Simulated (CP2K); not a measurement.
Two runs for the C K edge of tetrahydrothiophene. Run A: CP2K XAS_TDP, all-electron GAPW, PBEh(45%), aug-cc-pVDZ, TDA, no relativity. Run B differs in one setting.

First lines with a strength over 0.0015. A:

```tsv
atom	energy (eV)	states	strength, one atom
C1 (bonded to 2 C and 2 H), 2 alike	283.95	1	0.0092
	284.46	1	0.0184
	284.78	1	0.0088
	285.19	1	0.0021
	285.39	1	0.0027
C3 (bonded to C, S and 2 H), 2 alike	283.82	1	0.0437
	284.57	1	0.0123
	285.05	1	0.0186
	285.36	1	0.0030
	286.24	1	0.0048
```

B:

```tsv
atom	energy (eV)	states	strength, one atom
C1 (bonded to 2 C and 2 H), 2 alike	289.87	1	0.0090
	290.38	1	0.0180
	290.70	1	0.0086
	291.11	1	0.0020
	291.31	1	0.0026
C3 (bonded to C, S and 2 H), 2 alike	289.39	1	0.0429
	290.14	1	0.0120
	290.62	1	0.0183
	290.94	1	0.0029
	291.81	1	0.0047
```

**Question.** Which was it: the basis, scalar relativity switched on, the functional, GW2X switched on?

GW2X switched on. GW2X shifts an atom's lines together and keeps their spacings. Against PBEh(45%) in aug-cc-pVDZ, the leading lines move by +5.92 eV (C1, to 289.87) and +5.57 eV (C3, to 289.39).

What the underlying runs cost (CP2K, core-level spectrum, PBEh(45%), all-electron, C4H8S, 13 atoms, basis aug-cc-pVDZ): 2 runs, 34 to 78 s each, on 2 threads of Arm Neoverse V1, shared host.

[Banner, clock and machine lines of the logs are left out without a mark of their own.]

[Logs are printed without paths, hosts, clocks, repeated set-up lines and the standing remarks that a program may print on its own settings, such as how far it seeks lower states.]

[Hosts, paths, dates, database ids (printed as entryN), source tags and the programs' standing remarks are cut or masked in the printed files.]
